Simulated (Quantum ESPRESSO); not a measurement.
# Carriers in Zn4Se3S (ordered alloy, x = 0.75, cubic ordering, run in its primitive cell, cell built by hand), part 2 of 7

How do electrons and holes move in Zn4Se3S (ordered alloy, x = 0.75, cubic ordering, run in its primitive cell, cell built by hand)? Find the band edges, their curvature and the transport coefficients against doping.

Quantum ESPRESSO 7.5; DFT PBEsol, scalar-relativistic, plane waves, GBRV ultrasoft pseudopotentials.

So far, gap on the ground-state mesh (eV): step 2 (a first look on a coarse mesh) 1.35.

The structure was built from a prototype and need not be the compound's stable phase.

### 3. Relaxing the structure

Gaps and masses hang on the geometry, which is therefore relaxed at this level first.

File relax.in:

```
 &control
    calculation='vc-relax',
    prefix='x',
    outdir='./tmp',
    pseudo_dir='./pseudo',
    tprnfor=.true.,
    tstress=.true.,
    forc_conv_thr=2.0d-05,
    etot_conv_thr=1.0d-07,
    nstep=40,
 /
 &system
    ibrav=0,
    nat=8,
    ntyp=3,
    ecutwfc=45.0,
    ecutrho=270.0,
    occupations='fixed',
    nbnd=54,
 /
 &electrons
    conv_thr=1.0d-11,
    mixing_beta=0.7,
    electron_maxstep=100,
 /
 &ions
 /
 &cell
    press_conv_thr=0.1,
 /
ATOMIC_SPECIES
 Se     78.9710  Se.upf
 S      32.0600  S.upf
 Zn     65.3800  Zn.upf
CELL_PARAMETERS angstrom
     5.603500000    0.000000000    0.000000000
     0.000000000    5.603500000    0.000000000
     0.000000000    0.000000000    5.603500000
ATOMIC_POSITIONS crystal
 Se     0.000000000   0.000000000   0.500000000
 Se     0.000000000   0.500000000   0.000000000
 Se     0.500000000   0.000000000   0.000000000
 S      0.500000000   0.500000000   0.500000000
 Zn     0.250000000   0.250000000   0.750000000
 Zn     0.250000000   0.750000000   0.250000000
 Zn     0.750000000   0.250000000   0.250000000
 Zn     0.750000000   0.750000000   0.750000000
K_POINTS automatic
 4 4 4 0 0 0
```

Command:

```bash
$ OMP_NUM_THREADS=1 mpirun -n 4 pw.x -nk 4 -in relax.in > relax.out
```

Log:

```text
[banner, memory and clock lines left out]
Program PWSCF v.7.5

     Message from routine setup:
     using ibrav=0 with symmetry is DISCOURAGED, use correct ibrav instead

     G-vector sticks info

     bravais-lattice index     =            0
     lattice parameter (alat)  =      10.5891  a.u.
     unit-cell volume          =    1187.3390 (a.u.)^3
     number of atoms/cell      =            8
     number of atomic types    =            3
     number of electrons       =       104.00
     number of Kohn-Sham states=           54
     kinetic-energy cutoff     =      45.0000  Ry
     charge density cutoff     =     270.0000  Ry
     scf convergence threshold =      1.0E-11
     mixing beta               =       0.7000
     number of iterations used =            8  plain     mixing
     energy convergence thresh.=      1.0E-07
     force convergence thresh. =      2.0E-05
     press convergence thresh. =      1.0E-01
     Exchange-correlation= SLA  PW   PSX  PSC
                           (   1   4  10   8   0   0   0)
     nstep                     =           40

     celldm(1)=  10.589080  celldm(2)=   0.000000  celldm(3)=   0.000000
     celldm(4)=   0.000000  celldm(5)=   0.000000  celldm(6)=   0.000000

     crystal axes: (cart. coord. in units of alat)
               a(1) = (   1.000000   0.000000   0.000000 )
               a(2) = (   0.000000   1.000000   0.000000 )
               a(3) = (   0.000000   0.000000   1.000000 )

     reciprocal axes: (cart. coord. in units 2 pi/alat)
               b(1) = (  1.000000  0.000000  0.000000 )
               b(2) = (  0.000000  1.000000  0.000000 )
               b(3) = (  0.000000  0.000000  1.000000 )

     PseudoPot. # 1 for Se read from file:
     ./pseudo/Se.upf
     Pseudo is Ultrasoft + core correction, Zval =  6.0
     Using radial grid of  877 points,  6 beta functions with:
                l(1) =   0
                l(2) =   0
                l(3) =   1
                l(4) =   1
                l(5) =   2
                l(6) =   2
     Q(r) pseudized with  8 coefficients,  rinner =    1.300   1.300   1.300
                                                       1.300   1.300

     PseudoPot. # 2 for S  read from file:
     ./pseudo/S.upf
     Pseudo is Ultrasoft + core correction, Zval =  6.0
     Using radial grid of  907 points,  6 beta functions with:
                l(1) =   0
                l(2) =   0
                l(3) =   1
                l(4) =   1
                l(5) =   2
                l(6) =   2
     Q(r) pseudized with  8 coefficients,  rinner =    1.300   1.300   1.300
                                                       1.300   1.300

     PseudoPot. # 3 for Zn read from file:
     ./pseudo/Zn.upf
     Pseudo is Ultrasoft, Zval = 20.0
     Using radial grid of  943 points,  6 beta functions with:
                l(1) =   0
                l(2) =   0
                l(3) =   1
                l(4) =   1
[...]
Q(r) pseudized with  8 coefficients,  rinner =    1.100   1.100   1.100
                                                       1.100   1.100

     atomic species   valence    mass     pseudopotential
     Se                6.00    78.97100     Se( 1.00)
     S                 6.00    32.06000     S ( 1.00)
     Zn               20.00    65.38000     Zn( 1.00)

     24 Sym. Ops. (no inversion) found

   Cartesian axes

     site n.     atom                  positions (alat units)
         1        Se     tau(   1) = (   0.0000000   0.0000000   0.5000000  )
         2        Se     tau(   2) = (   0.0000000   0.5000000   0.0000000  )
         3        Se     tau(   3) = (   0.5000000   0.0000000   0.0000000  )
         4        S      tau(   4) = (   0.5000000   0.5000000   0.5000000  )
         5        Zn     tau(   5) = (   0.2500000   0.2500000   0.7500000  )
         6        Zn     tau(   6) = (   0.2500000   0.7500000   0.2500000  )
         7        Zn     tau(   7) = (   0.7500000   0.2500000   0.2500000  )
         8        Zn     tau(   8) = (   0.7500000   0.7500000   0.7500000  )

     number of k points=    10
                       cart. coord. in units 2pi/alat
        k(    1) = (   0.0000000   0.0000000   0.0000000), wk =   0.0312500
        k(    2) = (   0.0000000   0.0000000   0.2500000), wk =   0.1875000
        k(    3) = (   0.0000000   0.0000000  -0.5000000), wk =   0.0937500
        k(    4) = (   0.0000000   0.2500000   0.2500000), wk =   0.3750000
        k(    5) = (   0.0000000   0.2500000  -0.5000000), wk =   0.3750000
        k(    6) = (   0.0000000  -0.5000000  -0.5000000), wk =   0.0937500
        k(    7) = (   0.2500000   0.2500000   0.2500000), wk =   0.2500000
        k(    8) = (   0.2500000   0.2500000  -0.5000000), wk =   0.3750000
        k(    9) = (   0.2500000  -0.5000000  -0.5000000), wk =   0.1875000
        k(   10) = (  -0.5000000  -0.5000000  -0.5000000), wk =   0.0312500

     Dense  grid:    88951 G-vectors     FFT dimensions: (  60,  60,  60)

     Smooth grid:    48489 G-vectors     FFT dimensions: (  45,  45,  45)

     Initial potential from superposition of free atoms

     starting charge     103.9992, renormalised to     104.0000
     Starting wfcs are   68 randomized atomic wfcs

     per-process dynamical memory:    87.3 Mb

     Self-consistent Calculation

     iteration #  1     ecut=    45.00 Ry     beta= 0.70
     Davidson diagonalization with overlap
     ethr =  1.00E-02,  avg # of iterations =  2.1

     Threshold (ethr) on eigenvalues was too large:
     Diagonalizing with lowered threshold

     Davidson diagonalization with overlap
     ethr =  3.06E-04,  avg # of iterations =  2.3

     total energy              =   -1999.15321024 Ry
     estimated scf accuracy    <       0.31690483 Ry

     iteration #  2     ecut=    45.00 Ry     beta= 0.70
     Davidson diagonalization with overlap
     ethr =  3.05E-04,  avg # of iterations =  3.1

     total energy              =   -1999.22429893 Ry
     estimated scf accuracy    <       0.30258110 Ry

     iteration #  3     ecut=    45.00 Ry     beta= 0.70
     Davidson diagonalization with overlap
     ethr =  2.91E-04,  avg # of iterations =  2.0

     total energy              =   -1999.28908383 Ry
     estimated scf accuracy    <       0.00605124 Ry

     iteration #  4     ecut=    45.00 Ry     beta= 0.70
     Davidson diagonalization with overlap
     ethr =  5.82E-06,  avg # of iterations =  6.5

     total energy              =   -1999.29048828 Ry
     estimated scf accuracy    <       0.00050203 Ry

     iteration #  5     ecut=    45.00 Ry     beta= 0.70
     Davidson diagonalization with overlap
[...]
Cartesian axes

     site n.     atom                  positions (alat units)
         1        Se     tau(   1) = (   0.0000000   0.0000000   0.4959639  )
         2        Se     tau(   2) = (   0.0000000   0.4959639   0.0000000  )
         3        Se     tau(   3) = (   0.4959639   0.0000000   0.0000000  )
         4        S      tau(   4) = (   0.4959639   0.4959639   0.4959639  )
         5        Zn     tau(   5) = (   0.2547058   0.2547058   0.7372221  )
         6        Zn     tau(   6) = (   0.2547058   0.7372221   0.2547058  )
         7        Zn     tau(   7) = (   0.7372221   0.2547058   0.2547058  )
         8        Zn     tau(   8) = (   0.7372221   0.7372221   0.7372221  )

     number of k points=    10
                       cart. coord. in units 2pi/alat
        k(    1) = (   0.0000000   0.0000000   0.0000000), wk =   0.0312500
        k(    2) = (   0.0000000   0.0000000   0.2520345), wk =   0.1875000
        k(    3) = (   0.0000000   0.0000000  -0.5040689), wk =   0.0937500
        k(    4) = (   0.0000000   0.2520345   0.2520345), wk =   0.3750000
        k(    5) = (   0.0000000   0.2520345  -0.5040689), wk =   0.3750000
        k(    6) = (   0.0000000  -0.5040689  -0.5040689), wk =   0.0937500
        k(    7) = (   0.2520345   0.2520345   0.2520345), wk =   0.2500000
        k(    8) = (   0.2520345   0.2520345  -0.5040689), wk =   0.3750000
        k(    9) = (   0.2520345  -0.5040689  -0.5040689), wk =   0.1875000
        k(   10) = (  -0.5040689  -0.5040689  -0.5040689), wk =   0.0312500

     Dense  grid:    86791 G-vectors     FFT dimensions: (  60,  60,  60)

     Smooth grid:    47257 G-vectors     FFT dimensions: (  45,  45,  45)

     Initial potential from superposition of free atoms

     starting charge     103.9992, renormalised to     104.0000
     Starting wfcs are   68 randomized atomic wfcs

     per-process dynamical memory:    95.3 Mb

     Self-consistent Calculation

[...]
total energy              =   -1999.29696062 Ry
[...]
iteration #  8     ecut=    45.00 Ry     beta= 0.70
     Davidson diagonalization with overlap
     ethr =  7.27E-10,  avg # of iterations =  4.2

     total energy              =   -1999.29696090 Ry
     estimated scf accuracy    <       0.00000011 Ry

     iteration #  9     ecut=    45.00 Ry     beta= 0.70
     Davidson diagonalization with overlap
     ethr =  1.08E-10,  avg # of iterations =  3.7

     total energy              =   -1999.29696093 Ry
     estimated scf accuracy    <          1.7E-09 Ry

     iteration # 10     ecut=    45.00 Ry     beta= 0.70
     Davidson diagonalization with overlap
     ethr =  1.65E-12,  avg # of iterations =  8.2

     total energy              =   -1999.29696093 Ry
     estimated scf accuracy    <          3.1E-09 Ry

     iteration # 11     ecut=    45.00 Ry     beta= 0.70
     Davidson diagonalization with overlap
     ethr =  1.65E-12,  avg # of iterations =  3.0

     total energy              =   -1999.29696093 Ry
     estimated scf accuracy    <          1.3E-10 Ry

     iteration # 12     ecut=    45.00 Ry     beta= 0.70
     Davidson diagonalization with overlap
     ethr =  1.24E-13,  avg # of iterations =  3.5

     total energy              =   -1999.29696093 Ry
     estimated scf accuracy    <          1.1E-11 Ry

     iteration # 13     ecut=    45.00 Ry     beta= 0.70
     Davidson diagonalization with overlap
     ethr =  1.00E-13,  avg # of iterations =  1.4

     total energy              =   -1999.29696093 Ry
     estimated scf accuracy    <          8.1E-13 Ry

     iteration # 14     ecut=    45.00 Ry     beta= 0.70
     Davidson diagonalization with overlap
     ethr =  1.00E-13,  avg # of iterations =  1.0

     total energy              =   -1999.29696093 Ry
     estimated scf accuracy    <          1.2E-13 Ry

     iteration # 15     ecut=    45.00 Ry     beta= 0.70
     Davidson diagonalization with overlap
     ethr =  1.00E-13,  avg # of iterations =  1.0

     End of self-consistent calculation

          k = 0.0000 0.0000 0.0000 (  5887 PWs)   bands (ev):

[...]
k = 0.0000 0.0000 0.2520 (  5918 PWs)   bands (ev):

[...]
k = 0.0000 0.0000-0.5041 (  5910 PWs)   bands (ev):

  -118.2480-118.2480-118.2480-118.2480 -72.5802 -72.5802 -72.5802 -72.5802
[...]
k = 0.0000 0.2520 0.2520 (  5914 PWs)   bands (ev):

  -118.2480-118.2480-118.2480-118.2480 -72.5803 -72.5802 -72.5802 -72.5802
[...]
k = 0.0000 0.2520-0.5041 (  5900 PWs)   bands (ev):

  -118.2480-118.2480-118.2480-118.2480 -72.5802 -72.5802 -72.5802 -72.5801
[...]
k = 0.0000-0.5041-0.5041 (  5912 PWs)   bands (ev):

  -118.2480-118.2480-118.2480-118.2480 -72.5802 -72.5802 -72.5802 -72.5802
[...]
5.5122   5.5122   5.8053   5.9508  10.8014  10.8040

          k = 0.2520 0.2520 0.2520 (  5902 PWs)   bands (ev):

  -118.2480-118.2480-118.2480-118.2480 -72.5802 -72.5802 -72.5802 -72.5801
[...]
4.8900   5.0923   6.1877   6.1877   9.4996  10.3876

          k = 0.2520 0.2520-0.5041 (  5904 PWs)   bands (ev):

  -118.2480-118.2480-118.2480-118.2480 -72.5802 -72.5802 -72.5802 -72.5801
[...]
5.3861   5.4339   5.5508   5.7135  10.1048  10.2480

          k = 0.2520-0.5041-0.5041 (  5940 PWs)   bands (ev):

  -118.2480-118.2480-118.2480-118.2480 -72.5803 -72.5803 -72.5803 -72.5801
[...]
0.1572   0.1661   0.1715   0.1948   0.3871   0.3871   0.3989   0.4182
     0.4688   0.4715   0.4715   0.4722   0.5206   0.5206   0.5350   0.5534
     1.6886   1.6903   1.6903   1.8985   4.6657   4.8932   4.8932   5.1223
     5.5578   5.5578   5.8371   5.9701   9.9325  10.1996

          k =-0.5041-0.5041-0.5041 (  5904 PWs)   bands (ev):

  -118.2480-118.2480-118.2480-118.2480 -72.5803 -72.5803 -72.5803 -72.5800
   -72.5800 -72.5800 -72.5800 -72.5800 -72.5686 -72.5684 -72.5684 -72.5684
    -5.9254  -5.8741  -5.8741  -5.8741   0.1043   0.1043   0.1043   0.1538
     0.1538   0.1538   0.1711   0.1711   0.4870   0.4870   0.4870   0.4888
     0.4888   0.4897   0.4897   0.4897   0.6304   0.6304   0.6304   0.6737
     1.1264   1.1264   1.1264   1.3922   5.4377   5.4377   5.4377   5.8703
     5.8703   5.8703   5.9891   5.9891   9.1260   9.3667

     highest occupied, lowest unoccupied level (ev):     6.6719    8.0714

!    total energy              =   -1999.29696093 Ry
     estimated scf accuracy    <          1.7E-14 Ry

     The total energy is the sum of the following terms:
     one-electron contribution =   -1855.43271028 Ry
     hartree contribution      =     953.58575793 Ry
     xc contribution           =    -263.72397394 Ry
     ewald contribution        =    -833.72603463 Ry

     convergence has been achieved in  15 iterations

     Forces acting on atoms (cartesian axes, Ry/au):

     atom    1 type  1   force =     0.00000000    0.00000000    0.00000000
     atom    2 type  1   force =     0.00000000    0.00000000    0.00000000
     atom    3 type  1   force =     0.00000000    0.00000000    0.00000000
     atom    4 type  2   force =     0.00000000    0.00000000    0.00000000
     atom    5 type  3   force =    -0.00000119   -0.00000119    0.00000119
     atom    6 type  3   force =    -0.00000119    0.00000119   -0.00000119
     atom    7 type  3   force =     0.00000119   -0.00000119   -0.00000119
     atom    8 type  3   force =     0.00000119    0.00000119    0.00000119

     Total force =     0.000004     Total SCF correction =     0.000000

     Computing stress (Cartesian axis) and pressure

          total   stress  (Ry/bohr**3)                   (kbar)     P=        0.29
   0.00000199   0.00000000   0.00000000            0.29        0.00        0.00
   0.00000000   0.00000199   0.00000000            0.00        0.29        0.00
   0.00000000   0.00000000   0.00000199            0.00        0.00        0.29

     XML data file, charge density, pseudopotentials, collected wavefunctions
```

Elapsed: 5.6 min, on 4 MPI ranks of Arm Neoverse V1, shared host; peak memory 0.21 GiB; 22 min of CPU time.

The steps of the relaxation:

```
step  energy less that of the first step (eV)  largest force (eV/Å)  volume (Å³)
   1                                   0.0000                0.5539       175.95
   2                                  -0.0323                0.4711       174.73
   3                                  -0.0669                0.3362       173.18
   4                                  -0.0917                0.1124       171.30
   5                                  -0.0937                0.0267       171.02
   6                                  -0.0942                0.0087       171.26
   7                                  -0.0945                0.0017       171.54
   8                                  -0.0945                0.0003       171.72
   9                                  -0.0945                0.0002       171.72
  10                                  -0.0867                0.0001       171.72
```

```
conventional cell, symmetrised  before  after  change
                         a (Å)   5.604  5.558  -0.8 %
                         b (Å)   5.604  5.558  -0.8 %
                         c (Å)   5.604  5.558  -0.8 %
              volume (Å³/atom)   21.99  21.46  -2.4 %
```

The atoms that moved most (Å, as changes of fractional coordinates times the final cell):

| atom | dx | dy | dz | length |
| --- | --- | --- | --- | --- |
| Zn8 | -0.038 | -0.038 | -0.038 | 0.065 |
| Zn7 | -0.038 | 0.038 | 0.038 | 0.065 |
| Zn6 | 0.038 | -0.038 | 0.038 | 0.065 |
| Zn5 | 0.038 | 0.038 | -0.038 | 0.065 |

This step gave:

| Property | Result |
| --- | --- |
| free energy | -27201.8209 eV |
| energy per atom | -3400.2276 eV |
| volume per atom | 21.46 Å³ |
| pressure | 0.02900 GPa |
| gap on the ground-state mesh | 1.400 eV |

The relaxation ends with a largest force of 5.3e-5 eV/Å.

[end of part 2 of 7]

[Launcher and loader lines and one remark on files are left out of these logs.]

[Logs are printed without paths, hosts, clocks, repeated set-up lines and the standing remarks that a program may print on its own settings, such as how far it seeks lower states.]

[Hosts, paths, dates, database ids (printed as entryN), source tags and the programs' standing remarks are cut or masked in the printed files.]
